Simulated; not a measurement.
# Ionisation potential and electron affinity of MoS2/WS2 (heterobilayer), part 2 of 2

Wanted: ionisation potential and electron affinity of MoS2/WS2 (heterobilayer) from density functionals and G0W0.

Density functionals and G0W0, plane waves, PAW, Coulomb interaction cut off across the vacuum. Known limits of the many-body steps: not at the basis limit; coarse mesh for a sheet; no spin-orbit coupling.

So far. Step 2 (PBEsol, 9×9×1 mesh): The gap is indirect, with the least direct gap 0.62 eV higher. Step 3 (HSE06, 9×9×1 mesh): The gap stands +0.60 eV against PBEsol.

## Step 4: G0W0@PBEsol, 304 bands, 9×9×1 mesh

Now the one-shot GW correction: screening in the RPA, then the self-energy of the levels asked for.

This step: G0W0 on PBEsol, plane waves, PAW.

input.yaml reads:

```yaml
crystal:
  lattice:
    - [3.1163843718, 0.0, 0.0]
    - [-1.5581921859, 2.6988680339, 0.0]
    - [0.0, 0.0, 41.2]
  atoms:
    - { symbol: Mo, position: [0.3333333333, 0.6666666667, 0.4284835154] }
    - { symbol: S, position: [0.6666666667, 0.3333333333, 0.4664004256] }
    - { symbol: S, position: [0.6666666667, 0.3333333333, 0.3905485319] }
    - { symbol: W, position: [0.6666666667, 0.3333333333, 0.5712424273] }
    - { symbol: S, position: [0.3333333333, 0.6666666667, 0.6094514681] }
    - { symbol: S, position: [0.3333333333, 0.6666666667, 0.5330469004] }
  periodic: [true, true, false]
kpoints:
  mp_grid: { grid: [9, 9, 1] }
hamiltonian:
  xc: pbesol
  pseudopotentials: { kind: paw, paw: { folder: "./paw" } }
scf:
  occupations: { method: fixed }
gw:
  n_empty_bands: 278
  ecut_chi: 50
  qp_bands: [v2, c2]
  qp_kpoints: band_edges
  screening: { model: contour_deformation }
```

Run with:

```bash
dft run input.yaml --threads 3 --pin off --max-ram 92160MiB --backend cuda --events-out ev --progress --plain --runs-dir out --devices 1 --max-vram 13GiB
```

Numbers of over 12 decimals in the logs are rounded to 6 here.

The log of the run:

```text
[...]
GPUs: using 1 of 1 available (devices: 1).
[...]
GPU FFT provider: cuFFT
GPU libraries: cuBLAS 13.8.2, cuFFT 12.4.0, cuSOLVER 12.3.4
Crystal: 6 atoms, lattice volume = 346.521 Å³
Basis set: ecut = 420 eV, 6725 PW (Γ)
Bands: 32, of which v1, the nominal top of the filled ones, is band 26 counted from 1 (25 counted from 0)
Symmetry: 6 space group operations
[...]
1    28     -3.1488   -13.8453    -3.7797   -18.5292  0.7429    -2.2226    -2.2446  root
[...]
11    25     -5.9681   -19.0156     0.7444   -18.6104  0.7437    -5.6304    -5.6289  root
    11    26     -5.7253   -18.9259     0.7448   -18.4143  0.7555    -5.4929    -5.4922  root
    11    27     -4.0227   -16.1741    -3.4784   -20.6788  0.7395    -2.9722    -2.9965  root
    11    28     -3.6658   -15.8514    -3.3754   -20.1356  0.7588    -2.7409    -2.7570  root
[key lines of the parts left out:]
SCF converged after 13 iterations
Free energy (F): -18700.220520 eV
Fermi energy:    -5.240289 eV
```

Elapsed: 42 s, on 1 × NVIDIA H100 80GB HBM3 (shared by 6 runs) with 3 threads of AMD EPYC 7R13 (Zen 3), shared host; peak memory 1.8 GiB; 59 s of CPU time.

This step gave:

```yaml
bands_summed: 304
plane_waves_in_the_screening_matrix: 269
g0w0_gap_on_the_mesh: 1.758 eV
k_of_the_valence_top: 0, 0, 0
k_of_the_conduction_bottom: 0.1111, 0.2222, 0
starting_gap_on_the_mesh: 1.170 eV
least_direct_g0w0_gap_on_the_computed_points: 2.496 eV
```

The gap on the mesh goes from 1.17 eV to 1.76 eV, a correction of +0.59 eV. Between the two edge states, bare exchange in place of the xc potential would open the gap by 4.99 eV, and correlation takes back 4.41 eV. The start differs from the 1.08 eV found before because this mesh misses an edge.

## Step 5: G0W0@PBEsol, 697 bands, 9×9×1 mesh

Another rung: the empty bands reach about as high as the screening cutoff, so the two stay in balance.

input.yaml, as its differences from that of step 4:

```diff
@@ -20,5 +20,6 @@
   occupations: { method: fixed }
+  convergence: { dr2_threshold: 1.0e-10 }
 gw:
-  n_empty_bands: 278
-  ecut_chi: 50
+  n_empty_bands: 671
+  ecut_chi: 90.0
   qp_bands: [v2, c2]
```

The log of the run:

```text
[...]
GPUs: using 1 of 1 available (devices: 1).
[...]
GPU FFT provider: cuFFT
GPU libraries: cuBLAS 13.8.2, cuFFT 12.4.0, cuSOLVER 12.3.4
Crystal: 6 atoms, lattice volume = 346.521 Å³
Basis set: ecut = 420 eV, 6725 PW (Γ)
Bands: 32, of which v1, the nominal top of the filled ones, is band 26 counted from 1 (25 counted from 0)
Symmetry: 6 space group operations
[...]
2    28     -3.3774   -14.3820    -3.9540   -18.9374  0.7293    -2.7671    -2.7760  root
[...]
11    25     -5.9677   -19.0157     0.4593   -18.6105  0.7381    -5.9137    -5.9137  root
    11    26     -5.7250   -18.9259     0.4523   -18.4142  0.7499    -5.7844    -5.7843  root
    11    27     -4.0224   -16.1741    -3.7886   -20.6788  0.7324    -3.2960    -3.3065  root
    11    28     -3.6654   -15.8514    -3.6902   -20.1356  0.7522    -3.0651    -3.0714  root
[key lines of the parts left out:]
SCF converged after 17 iterations
Free energy (F): -18700.220520 eV
Fermi energy:    -5.239922 eV
```

Elapsed: 1.7 min, on 1 × NVIDIA H100 80GB HBM3 (shared by 6 runs) with 3 threads; peak memory 3.2 GiB.

Numbers from this step:

| Property | Result |
| --- | --- |
| bands summed | 697 |
| plane waves in the screening matrix | 717 |
| G0W0 gap on the mesh | 1.818 eV |
| k of the valence top | 0, 0, 0 |
| k of the conduction bottom | 0.1111, 0.2222, 0 |
| starting gap on the mesh | 1.170 eV |
| least direct G0W0 gap on the computed points | 2.478 eV |

Against the run with 9×9×1 mesh, 278 empty bands, screening to 50 eV, the gap moves by +0.06 eV.

## Step 6: Edges on one scale

Energies in eV below the vacuum level of the top face. Times are wall times on 1 × NVIDIA H100 80GB HBM3 (shared by 6 runs) with 3 threads of AMD EPYC 7R13 (Zen 3), shared host, good to a factor of about two.

| level | mesh | ionisation potential | electron affinity | difference | time |
| --- | --- | --- | --- | --- | --- |
| PBEsol | 9×9×1 | 5.21 | 4.13 | 1.08 | 17 s |
| HSE06 | 9×9×1 | 5.60 | 3.92 | 1.68 | 59 s |
| G0W0@PBEsol, 304 bands | 9×9×1 | 4.97 | 3.21 | 1.76 | 42 s |
| G0W0@PBEsol, 697 bands | 9×9×1 | 5.30 | 3.48 | 1.82 | 1.7 min |

## Step 7: Results

```json
{
  "PBEsol": "IP 5.21 eV, EA 4.13 eV",
  "HSE06": "IP 5.60 eV, EA 3.92 eV",
  "G0W0@PBEsol, 697 bands (short of the band limit)": "IP 5.30 eV, EA 3.48 eV",
  "estimated G0W0 limit": "IP 5.55 eV, EA 3.69 eV",
  "known limits": "not at the basis limit; coarse mesh for a sheet; no spin-orbit coupling"
}
```

**Reading.** From 304 to 697 bands the ionisation potential grows by +0.33 eV while the gap changes by +0.06 eV. A line in one over the bands estimates limits of 5.55 eV and 3.69 eV. The sheet has a dipole: the vacuum levels of its two faces differ (by 0.05 eV in one of the runs), so the bottom face's values shift. The 9×9×1 mesh misses a band edge: over a band path and the mesh of a run apart the PBEsol gap is 1.08 eV, so the G0W0 gap over the zone may lie about 0.09 eV below its value on the mesh. Absolute G0W0 levels, the valence edge above all, usually converge more slowly with bands than the gap, and all values hold for this one mesh. The mesh in the plane is coarse for a sheet; gap and any exciton binding can still move on denser ones. The many-body steps are scalar-relativistic: spin-orbit coupling is not in them.

[Paths, hosts, dates, memory and timing lines, banners, echoed tables and standing remarks are left out of the program output.]

[Logs are printed without paths, hosts, clocks, repeated set-up lines and the standing remarks that a program may print on its own settings, such as how far it seeks lower states.]

[Runs of the session that timed out or met a known fault of the program may be left out.]

[Cells called generated may have been cut or substituted from an entry of the Crystallography Open Database or the Materials Project.]

[Hosts, paths, dates, database ids (printed as entryN), source tags and the programs' standing remarks are cut or masked in the printed files.]
